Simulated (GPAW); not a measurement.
# Re(0001): dipole along the normal against field, fitted and tested on a withheld row

System: Re(0001), 7 Re in the cell. Cell as run: a = 2.760, b = 2.760, c = 29.372 Å, angles 90.0, 90.0, 60.0°, 7 atoms. From the study “A 7-layer slab of Re(0001) in an electric field”.

Method: GPAW, PAW setups; slab in vacuum, relaxation; induced dipole against applied field (GPAW 26.7.0). Settings shared by all rows: cutoff 400 eV. The two faces differ by 0.087 eV, the step that the slab's dipole makes (e p/(ε0 A) gives 0.087 eV), so the dipole layer is needed. The lowest atoms were held at bulk positions, which alone makes the faces unlike. The in-plane lattice was kept as typed, which isn't the functional's own and leaves some strain; spin-orbit coupling and temperature are left out.

Computed values, one withheld:

```tsv
field (V/Å)	dipole along the normal (e·Å)
-0.2	-0.1219
-0.1	-0.0594
-0.05	-0.0281
0	0.0032
0.05	0.0345
0.1	0.0657
0.2	0.1282
0.3	?
```

Choose a law, fit it, and give the withheld dipole along the normal (field = 0.3 V/Å).

**Law.** In a weak field the induced dipole is proportional to the field, so the points should lie on a straight line whose intercept is the permanent dipole. In symbols, p = c0 + c1 F, with dipole along the normal in e·Å.

**Fit.** Least squares on 7 rows: the means are -3.9651e-18 for F and 0.00317143 for the value; the sums about the means are Sxx = 0.105 and Sxy = 0.06566. So c1 = Sxy/Sxx = 0.625333 and c0 = 0.00317143 − c1 × (-3.9651e-18) = 0.0031714.

```tsv
field (V/Å)	computed	fit	computed − fit
-0.2	-0.1219	-0.12190	0.00000
-0.1	-0.0594	-0.05936	-0.00004
-0.05	-0.0281	-0.02810	0.00000
0	0.0032	0.00317	0.00003
0.05	0.0345	0.03444	0.00006
0.1	0.0657	0.06570	0.00000
0.2	0.1282	0.12824	-0.00004
```

The slope, 0.625 e Å²/V, is the response of the cell; times 14.40 eV Å it is a polarisability volume α of 9 Å³. Over the cell's area of 6.597 Å², 4πα/A = 17.2 Å, which in a slab model is d (1 − 1/ε).

**Prediction.** At field = 0.3 V/Å the law predicts 0.19077 e·Å. The computed value is 0.1909 e·Å, 0.00013 above the prediction (0.1 % of it). The row lies beyond the fitted rows, so this is an extrapolation. The miss is 3.9 times the rms residual of the fit, 0.00003.

Wall times in the study that this comes from, which may hold more runs than are used here (GPAW, whole script, PBE, Re, 7 atoms, k-mesh 13×13, cutoff 400 eV): 8 runs, 6.3 to 29 min each, on 1 thread of Arm Neoverse V1, shared host.

[Logs are printed without paths, hosts, clocks, repeated set-up lines and the standing remarks that a program may print on its own settings, such as how far it seeks lower states.]

[Hosts, paths, dates, database ids (printed as entryN), source tags and the programs' standing remarks are cut or masked in the printed files.]
